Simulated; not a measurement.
## What other settings do to the phonons of (ZnO)1(MgO)3 [0001] superlattice, started as wurtzite

Aim: a phonon run on (ZnO)1(MgO)3 [0001] superlattice, started as wurtzite at the usual settings, then tests of other inputs against it.

Program: an electronic-structure code. Level of theory: DFT PBEsol, scalar-relativistic, plane waves, PAW. Results are calculated unless marked as measured.

The structure was built from a prototype and need not be the compound's stable phase.

**1. Starting point**

Symmetry: P3m1, No. 156, trigonal system. Conventional cell: a = 3.280 Å, b = 3.280 Å, c = 10.179 Å, α = 90.00°, β = 90.00°, γ = 120.00°. Nearest to Mg lie 4 O at 1.96 to 1.99 Å. Nearest to Mg lie 4 O at 1.97 to 1.99 Å. Mg has 4 O at 1.98 to 2.00 Å nearest. Nearest to O lie 3 Mg at 1.96 Å and 1 Zn at 1.98 Å. Nearest to O lie 4 Mg at 1.97 to 1.99 Å. Nearest to O lie 4 Mg at 1.98 to 1.99 Å. Farther neighbours and most contacts between anions are not listed.

**2. Zone-centre response**

The cell comes from relaxations at this level that are not shown. The zone centre is the only wavevector solved here; it holds the modes that light can see, as far as symmetry allows. The response to a homogeneous field gives the Born charges and the dielectric tensor, and its change with displacement the Raman tensors.

input.yaml reads:

```yaml
crystal:
  lattice:
    - [3.2799377103, 0.0, 0.0]
    - [-1.6399688551, 2.8405093799, 0.0]
    - [0.0, 0.0, 10.1792740411]
  atoms:
    - { symbol: Mg, position: [0.6666666667, 0.3333333333, 0.2447733053] }
    - { symbol: Mg, position: [0.3333333333, 0.6666666667, 0.4950016176] }
    - { symbol: Mg, position: [0.6666666667, 0.3333333333, 0.745719949] }
    - { symbol: O, position: [0.3333333333, 0.6666666667, 0.19354961] }
    - { symbol: O, position: [0.6666666667, 0.3333333333, 0.4401215238] }
    - { symbol: O, position: [0.3333333333, 0.6666666667, 0.6902205053] }
    - { symbol: O, position: [0.6666666667, 0.3333333333, 0.9417945904] }
    - { symbol: Zn, position: [0.3333333333, 0.6666666667, -0.0011811017] }
kpoints:
  mp_grid: { grid: [9, 9, 4] }
hamiltonian:
  xc: pbesol
scf:
  occupations: { method: fixed }
output:
  eigenvalues: true
phonons:
  method: dfpt
  dielectric: true
  rigid_motions: translations
  raman: true
```

Run with:

```bash
$ dft run input.yaml --threads 8 --pin off --max-ram 14336MiB --backend cpu --events-out ev --progress --plain --runs-dir out
```

Numbers of over 12 decimals in the logs are rounded to 6 here.

What it wrote:

```text
Engine: dft, aarch64-unknown-linux-gnu
Pseudopotentials: kind: paw
Pseudopotential: Mg, paw, valence charge 10, recommended cutoff 420 eV (normal), Mg.paw
Pseudopotential: O, paw, valence charge 6, recommended cutoff 420 eV (normal), O.paw
Pseudopotential: Zn, paw, valence charge 12, recommended cutoff 420 eV (normal), Zn.paw
Functional definition: PBEsol
  exchange = pbesol_x
  correlation = pbesol_c
Crystal: 8 atoms, lattice volume = 94.837 Å³
Basis set: ecut = 420 eV, 1907 PW (Γ), exchange–correlation on 48×48×144 points (8 copies of the dense FFT grid, shifted against one another)
Bands: 41, of which v1, the nominal top of the filled ones, is band 33 counted from 1 (32 counted from 0)
Symmetry: 6 space group operations
k-points: 95 of 324 (irreducible under 2 space group operations, time reversal used)
Non-local potential: Mg, projectors of the file, l = 0: 3, l = 1: 2, l = 2: 1
Non-local potential: O, projectors of the file, l = 0: 2, l = 1: 2, l = 2: 1
Non-local potential: Zn, projectors of the file, l = 0: 2, l = 1: 2, l = 2: 3, l = 3: 1
PAW form: soft (Blöchl's): semilocal exchange-correlation on the pseudo side does not see the compensation charge
PAW frozen core: Mg, regenerated for the run's functional, and the local potential with it (the file was generated under x = pbe(κ = 0.804, μ = 0.219515), c = pbe(β = 0.066725))
PAW frozen core: O, regenerated for the run's functional, and the local potential with it (the file was generated under x = pbe(κ = 0.804, μ = 0.219515), c = pbe(β = 0.066725))
PAW frozen core: Zn, regenerated for the run's functional, and the local potential with it (the file was generated under x = pbe(κ = 0.804, μ = 0.219515), c = pbe(β = 0.066725))
PAW one-centre angular grid: Mg, 110 points (default); XC on 64 Gauss nodes
PAW one-centre angular grid: O, 110 points (default); XC on 64 Gauss nodes
PAW one-centre angular grid: Zn, 590 points (default); XC on 64 Gauss nodes
Initial density: superposition of atomic densities (neutral atoms: chi_scale 0, normalization atom), corrected by the library's trained network
Initial wavefunctions: pseudopotential atomic-orbital guess
Functional: x = pbesol(κ = 0.804, μ = 0.123457), c = pbesol(β = 0.046)
SCF iter   1: F=—  HF=-11269.110440 eV  |F-HF|=—  |Δ(HF+E_count)|=         —  Δρ=1.45e-2  dr2=1.75e-1  ethr=1.77e-3  ⟨swp⟩=5.0  Hψ=13973  notcnv=0  defer=537
preconditioner: auto → Resta (q_TF=auto, 2.568 Å⁻¹)  ε∞=4.4  [insulator: Δε(μ)=2.103 eV  Ē_g=13.473 eV  n_scr=38 (ndim 8)  ℏωp=24.7 eV  f_vac=0.037  ε∞_Penn≈4.4]
SCF iter   2: F=—  HF=-11269.062323 eV  |F-HF|=—  |Δ(HF+E_count)|=   4.81e-2  Δρ=2.57e-3  dr2=3.90e-3  ethr=2.65e-4  ⟨swp⟩=2.0  Hψ=6150  notcnv=0  defer=557
SCF iter   3: F=—  HF=-11269.061606 eV  |F-HF|=—  |Δ(HF+E_count)|=   7.18e-4  Δρ=1.13e-3  dr2=1.56e-3  ethr=5.91e-6  ⟨swp⟩=2.5  Hψ=5946  notcnv=0  defer=570
SCF iter   4: F=—  HF=-11269.061446 eV  |F-HF|=—  |Δ(HF+E_count)|=   1.59e-4  Δρ=5.20e-4  dr2=2.95e-4  ethr=2.36e-6  ⟨swp⟩=2.0  Hψ=3781  notcnv=0  defer=570
SCF iter   5: F=—  HF=-11269.061388 eV  |F-HF|=—  |Δ(HF+E_count)|=   5.85e-5  Δρ=1.61e-4  dr2=2.56e-5  ethr=4.47e-7  ⟨swp⟩=2.2  Hψ=6287  notcnv=0  defer=497
SCF iter   6: F=—  HF=-11269.061382 eV  |F-HF|=—  |Δ(HF+E_count)|=   5.75e-6  Δρ=4.79e-5  dr2=2.73e-6  ethr=3.87e-8  ⟨swp⟩=2.0  Hψ=5193  notcnv=0  defer=320
SCF iter   7: F=—  HF=-11269.061383 eV  |F-HF|=—  |Δ(HF+E_count)|=   8.75e-7  Δρ=2.13e-5  dr2=4.25e-7  ethr=4.14e-9  ⟨swp⟩=2.0  Hψ=5351  notcnv=0  defer=317
SCF iter   8: F=—  HF=-11269.061383 eV  |F-HF|=—  |Δ(HF+E_count)|=   4.65e-8  Δρ=7.88e-6  dr2=5.00e-8  ethr=6.44e-10  ⟨swp⟩=2.0  Hψ=5573  notcnv=0  defer=317
SCF iter   9: F=—  HF=-11269.061383 eV  |F-HF|=—  |Δ(HF+E_count)|=   3.05e-8  Δρ=2.36e-6  dr2=5.63e-9  ethr=7.58e-11  ⟨swp⟩=2.0  Hψ=5567  notcnv=0  defer=317
SCF iter  10: F=—  HF=-11269.061383 eV  |F-HF|=—  |Δ(HF+E_count)|=   2.59e-9  Δρ=1.62e-6  dr2=1.93e-9  ethr=8.52e-12  ⟨swp⟩=2.1  Hψ=5540  notcnv=0  defer=317
SCF iter  11: F=—  HF=-11269.061383 eV  |F-HF|=—  |Δ(HF+E_count)|=  3.38e-10  Δρ=3.66e-7  dr2=1.09e-10  ethr=2.93e-12  ⟨swp⟩=2.0  Hψ=5464  notcnv=0  defer=317
SCF iter  12: F=-11269.061383 eV  HF=-11269.061383 eV  |F-HF|=0.00e0  |Δ(HF+E_count)|=  7.46e-11  Δρ=1.35e-7  dr2=1.78e-11  ethr=1.00e-12  ⟨swp⟩=11.5  Hψ=22527  notcnv=0
SCF 1 converged in 12 iterations: F = -11269.061383 eV  dr2 = 1.78e-11
  greatest PAW one-centre occupation: 1.000 electrons in one spin orbital (limit 2), on the Mg atom at site 0 (counted from 0), in its partial waves of l = 0
NSCF: frozen V_eff on 4 k-points
DFPT response loops at Γ: preconditioner auto → Resta (q_TF=auto, 2.568 Å⁻¹)  ε∞=5.3 (no band partly filled); β = 1.00, the filter's whole step (`scf.mixing.beta` (0.50) is not read by the response loops at its default; to damp them type it under 1.00, their step now; it binds the ground state too); Broyden in place of MSR1
── the response to a field inside a basis, on 10×10×4 k-points: an SCF that follows is theirs, and a resumed run solves both again ──
Bands: 34, of which v1, the nominal top of the filled ones, is band 33 counted from 1 (32 counted from 0)
k-points: 110
Initial density: handed on by an earlier stage of this run
Initial wavefunctions: pseudopotential atomic-orbital guess (no wavefunctions were taken with the density)
Eigensolver: Dense (110 Hₖ)
SCF iter   1: F=—  HF=-11268.982846 eV  |F-HF|=—  |Δ(HF+E_count)|=         —  Δρ=5.39e-4  dr2=7.55e-5  ethr=1.00e-1
preconditioner: auto → Resta (q_TF=auto, 2.568 Å⁻¹)  ε∞=6.2  [insulator: Δε(μ)=2.273 eV  Ē_g=10.794 eV  n_scr=38 (ndim 8)  ℏωp=24.7 eV  f_vac=0.032  ε∞_Penn≈6.2]
SCF iter   2: F=—  HF=-11268.982851 eV  |F-HF|=—  |Δ(HF+E_count)|=   4.95e-6  Δρ=2.35e-4  dr2=2.15e-5  ethr=1.14e-7
SCF iter   3: F=—  HF=-11268.982854 eV  |F-HF|=—  |Δ(HF+E_count)|=   3.12e-6  Δρ=9.68e-5  dr2=2.99e-6  ethr=3.25e-8
SCF iter   4: F=—  HF=-11268.982854 eV  |F-HF|=—  |Δ(HF+E_count)|=   7.14e-9  Δρ=1.26e-5  dr2=1.02e-7  ethr=4.53e-9
SCF iter   5: F=—  HF=-11268.982854 eV  |F-HF|=—  |Δ(HF+E_count)|=   8.91e-8  Δρ=8.39e-6  dr2=4.22e-8  ethr=1.54e-10
SCF iter   6: F=—  HF=-11268.982854 eV  |F-HF|=—  |Δ(HF+E_count)|=   2.27e-8  Δρ=2.37e-6  dr2=5.55e-9  ethr=6.39e-11
SCF iter   7: F=—  HF=-11268.982854 eV  |F-HF|=—  |Δ(HF+E_count)|=  5.06e-10  Δρ=1.18e-6  dr2=1.17e-9  ethr=8.41e-12
SCF iter   8: F=—  HF=-11268.982854 eV  |F-HF|=—  |Δ(HF+E_count)|=  1.93e-10  Δρ=5.18e-7  dr2=2.07e-10  ethr=1.77e-12
SCF iter   9: F=-11268.982854 eV  HF=-11268.982854 eV  |F-HF|=0.00e0  |Δ(HF+E_count)|=  1.00e-10  Δρ=1.55e-7  dr2=2.63e-11  ethr=1.00e-12
SCF 1 converged in 9 iterations: F = -11268.982854 eV  dr2 = 2.63e-11
DFPT response loops at Γ: preconditioner auto → Resta (q_TF=auto, 2.568 Å⁻¹)  ε∞=5.1 (no band partly filled); β = 1.00, the filter's whole step (`scf.mixing.beta` (0.50) is not read by the response loops at its default; to damp them type it under 1.00, their step now; it binds the ground state too); Broyden in place of MSR1
DFPT response loops at Γ: mixed as the last ones told, above
SCF converged after 12 iterations
Free energy (F): -11269.061383 eV
Harris-Foulkes:  -11269.061383 eV  (|F-HF|=0.00e0)
Internal energy: -11269.061383 eV  (E = F + TS)
E sigma→0 (E₀):  -11269.061383 eV
Fermi energy:    5.805305 eV
--- Per-component energies (eV) ---
  E_band       = -975.462404
  E_kinetic    = 1065.685061
  E_local      = -7645.482074  (includes V_loc(G=0)·N_el)
  E_nonlocal   = 1100.974632
  E_hartree    = 2833.728006
  E_xc         = -516.780511
  E_vxc        = -543.073646  (∫ρ·V_xc dr)
  E_paw        = -3245.938755  (= ΣΔE_a)
  E_vpaw       = -621.031745  (= ΣTr[D̂ρ^β])
  E_aug_tail   = 0.009498  (compensation charges beyond the density's cutoff)
  E_ewald      = -4862.372335
  E_core_change = 1.115093  (= ΣΔE_core)
  E_smearing   = -0.000000  (= −TS)
  E_closure    = -0.000000  (closes the sum)
  Σ components = -11269.061383   (vs F -11269.061383, Δ=0.00e0)
--- Band table (eV; the first three rows and the last of 95) ---
  k-point 0: bands = [... 29 lower, 4.7832, 5.4832, 5.8053, 5.8053, 7.9512, 10.4068, 10.9321, 13.1385, ... 4 higher]
  k-point 1: bands = [... 29 lower, 4.7911, 5.2984, 5.8053, 5.8053, 8.1960, 9.8598, 11.4676, 12.9058, ... 4 higher]
  k-point 2: bands = [... 29 lower, 4.7978, 5.0794, 5.8052, 5.8052, 8.5339, 9.4012, 11.9281, 12.5697, ... 4 higher]
  k-point 94: bands = [... 29 lower, 4.2155, 4.5232, 4.7817, 5.0886, 11.8417, 12.3752, 13.2686, 13.3940, ... 4 higher]
--- Phonons (Γ-DFPT): 16 representative perturbations + reference, on 95 of 324 k-points (Σ response iterations 53) ---
  k mesh reduced under 2 symmetry operations, with k and −k counted as one. Each operation leaves every solved perturbation unchanged. A smaller set is not considered because the run solves the response to a homogeneous field
  ASR residual: 5.248e-5 → 0.000e0 eV/Å²; symmetrization residual: 9.929e-6 eV/Å²
  ASR residual per site (eV/Å²): 3.20e-5 3.52e-5 3.17e-5 4.81e-5 3.96e-5 5.25e-5 4.64e-5 4.39e-5
  Γ frequencies (cm⁻¹): 0.00 0.00 0.00 94.68 94.68 122.51 122.51 165.96 165.96 203.79 257.43 377.34 393.84 393.84 437.21 511.95 511.95 516.29 516.29 518.68 535.61 535.61 588.53 618.40
  ε∞ (high-frequency dielectric tensor):
        3.425733     0.000000     0.000000
       -0.000000     3.425733     0.000000
        0.000000     0.000000     3.415117
  ε⁰ (static dielectric tensor: ions relaxed, cell fixed):
        6.585026     0.000000     0.000000
        0.000000     6.585026    -0.000000
        0.000000    -0.000000     7.589693
  ε⁰ − ε∞ (ionic part):
        3.159293     0.000000     0.000000
        0.000000     3.159293    -0.000000
        0.000000    -0.000000     4.174576
  softest optical mode at Γ: 94.68 cm⁻¹; the repairs (sum rule, projections) moved no ω² at Γ by more than (2.22 cm⁻¹)²
  Born effective charges Z* (e; rows j = field, columns β = displacement):
    site 0:
         1.79935    0.00000    0.00000
         0.00000    1.79935    0.00000
         0.00000    0.00000    1.86557
    site 1:
         1.79714   -0.00000    0.00000
         0.00000    1.79714    0.00000
         0.00000    0.00000    2.04433
    site 2:
         1.79341    0.00000    0.00000
         0.00000    1.79341    0.00000
         0.00000    0.00000    2.05132
    site 3:
        -1.71358   -0.00000   -0.00000
         0.00000   -1.71358   -0.00000
        -0.00000   -0.00000   -1.99121
    site 4:
        -1.80181   -0.00000   -0.00000
        -0.00000   -1.80181   -0.00000
        -0.00000   -0.00000   -2.03285
    site 5:
        -1.80169   -0.00000   -0.00000
        -0.00000   -1.80169   -0.00000
        -0.00000   -0.00000   -2.02402
    site 6:
        -2.17003    0.00000   -0.00000
        -0.00000   -2.17003   -0.00000
        -0.00000   -0.00000   -1.66903
    site 7:
         2.09721    0.00000    0.00000
         0.00000    2.09721    0.00000
         0.00000    0.00000    1.75589
  Z* charge neutrality: 1.307e-2 e pre-enforcement
  solved inside a basis spanned on kpoints, on 10×10×4 k-points transformed towards the longest dipole: ε∞ is read to err by 1.4e-2, Z* by 1.6e-2 e (field_mesh: kpoints solves on kpoints); Z* is corrected for what the basis lacks
  Raman tensors (in the event stream and the table raman_tensors.tsv): an entry may err by 8.5e-2 Å², one of the second-order susceptibility by 3.2e-1 pm/V (basis, points and sum rule); their sum over the sites missed zero by 1.100e-3 Å² ahead of its enforcement
  optical modes at Γ without the LO–TO term, one row a degenerate level:
      ω (cm⁻¹)  modes    IR ((D/Å)²/amu)  static Raman (Å⁴/amu)  depolarisation
         94.68      2             0.0197                 0.2669           0.750
        122.51      2             0.0002                 0.1731           0.750
        165.96      2             0.0151                 0.2764           0.750
        203.79      1             0.0918                 0.4850           0.711
        257.43      1             0.0920                 0.0703           0.078
        377.34      1             5.2373                 4.2694           0.301
        393.84      2            17.7948                 3.8388           0.750
        437.21      1            26.7502                 9.2939           0.649
        511.95      2            10.7260                 7.9273           0.750
        516.29      2            18.9996                 6.5674           0.750
        518.68      1             0.1896                 4.3465           0.263
        535.61      2            14.7069                 6.8999           0.750
        588.53      1             1.5720                 3.9494           0.590
        618.40      1             0.0209                 4.3201           0.373
  optical modes at Γ + LO–TO along q̂ = [1.0000, 0.0000, 0.0000]:
      ω (cm⁻¹)  modes    IR ((D/Å)²/amu)  static Raman (Å⁴/amu)  depolarisation
         94.68      1             0.0099                 0.1334           0.750
         94.85      1             0.0026                 0.1597           0.750
        122.51      1             0.0001                 0.0866           0.750
        122.52      1             0.0000                 0.0891           0.750
        165.96      1             0.0076                 0.1382           0.750
        166.03      1             0.0018                 0.1605           0.750
        203.79      1             0.0918                 0.4850           0.711
        257.43      1             0.0920                 0.0703           0.078
        377.34      1             5.2373                 4.2694           0.301
        393.84      1             8.8974                 1.9194           0.750
        421.78      1             1.1762                 0.7394           0.750
        437.21      1            26.7502                 9.2939           0.649
        511.95      1             5.3630                 3.9637           0.750
        513.41      1             0.0067                 4.0699           0.750
        516.29      1             9.4998                 3.2837           0.750
        518.68      1             0.1896                 4.3465           0.263
        528.52      1             0.1127                 2.5265           0.750
        535.61      1             7.3535                 3.4500           0.750
        588.53      1             1.5720                 3.9494           0.590
        618.40      1             0.0209                 4.3201           0.373
        673.90      1            29.8312                 4.5505           0.750
  optical modes at Γ + LO–TO along q̂ = [0.0000, 1.0000, 0.0000]:
      ω (cm⁻¹)  modes    IR ((D/Å)²/amu)  static Raman (Å⁴/amu)  depolarisation
         94.68      1             0.0099                 0.1334           0.750
         94.85      1             0.0026                 0.1597           0.750
        122.51      1             0.0001                 0.0866           0.750
        122.52      1             0.0000                 0.0891           0.750
        165.96      1             0.0076                 0.1382           0.750
        166.03      1             0.0018                 0.1605           0.750
        203.79      1             0.0918                 0.4850           0.711
        257.43      1             0.0920                 0.0703           0.078
        377.34      1             5.2373                 4.2694           0.301
        393.84      1             8.8974                 1.9194           0.750
        421.78      1             1.1762                 0.7394           0.750
        437.21      1            26.7502                 9.2939           0.649
        511.95      1             5.3630                 3.9637           0.750
        513.41      1             0.0067                 4.0699           0.750
        516.29      1             9.4998                 3.2837           0.750
        518.68      1             0.1896                 4.3465           0.263
        528.52      1             0.1127                 2.5265           0.750
        535.61      1             7.3535                 3.4500           0.750
        588.53      1             1.5720                 3.9494           0.590
        618.40      1             0.0209                 4.3201           0.373
        673.90      1            29.8312                 4.5505           0.750
  optical modes at Γ + LO–TO along q̂ = [0.0000, 0.0000, 1.0000]:
      ω (cm⁻¹)  modes    IR ((D/Å)²/amu)  static Raman (Å⁴/amu)  depolarisation
         94.68      2             0.0197                 0.2669           0.750
        122.51      2             0.0002                 0.1731           0.750
        165.96      2             0.0151                 0.2764           0.750
        204.36      1             0.0137                 0.2470           0.725
        257.84      1             0.0110                 0.0414           0.071
        385.98      1             0.1702                 1.0933           0.008
        393.84      2            17.7948                 3.8388           0.750
        511.95      2            10.7260                 7.9273           0.750
        516.29      2            18.9996                 6.5674           0.750
        517.84      1             0.0904                 4.2980           0.186
        535.61      2            14.7069                 6.8999           0.750
        571.20      1             4.1339                 1.9181           0.265
        618.10      1             0.1489                 4.8104           0.405
        655.02      1            29.3856                 0.1579           0.002
```

Wall time 14 min (8 threads of Arm Neoverse N1, shared host); peak memory 3.8 GiB; 1.8 h of CPU time.

This step gave:

| Property | Result |
| --- | --- |
| gap on the k-mesh | 2.146 eV |
| volume per atom | 11.85 Å³ |
| sum-rule residual before enforcement | 5.25e-5 eV/Å² |
| miss of the charge sum rule | 0.01307 e |
| estimated error of the dielectric tensor | 0.01369 |
| estimated error of the Born charges | 0.01602 e |
| point group | 3m |
| highest optical mode at the zone centre (no LO-TO term) | 618.4 cm⁻¹ |
| lowest optical zone-centre mode | 94.68 cm⁻¹ |
| mean high-frequency dielectric constant | 3.422 |
| largest Born charge (third of the trace) | -2.003 e |
| mean static dielectric constant | 6.920 |
| top of the zone-centre spectrum with the field | 673.9 cm⁻¹ |

(Part 1 of 2 ends here.)

[Logs are printed without paths, hosts, clocks, repeated set-up lines and the standing remarks that a program may print on its own settings, such as how far it seeks lower states.]

[Hosts, paths, dates, database ids (printed as entryN), source tags and the programs' standing remarks are cut or masked in the printed files.]
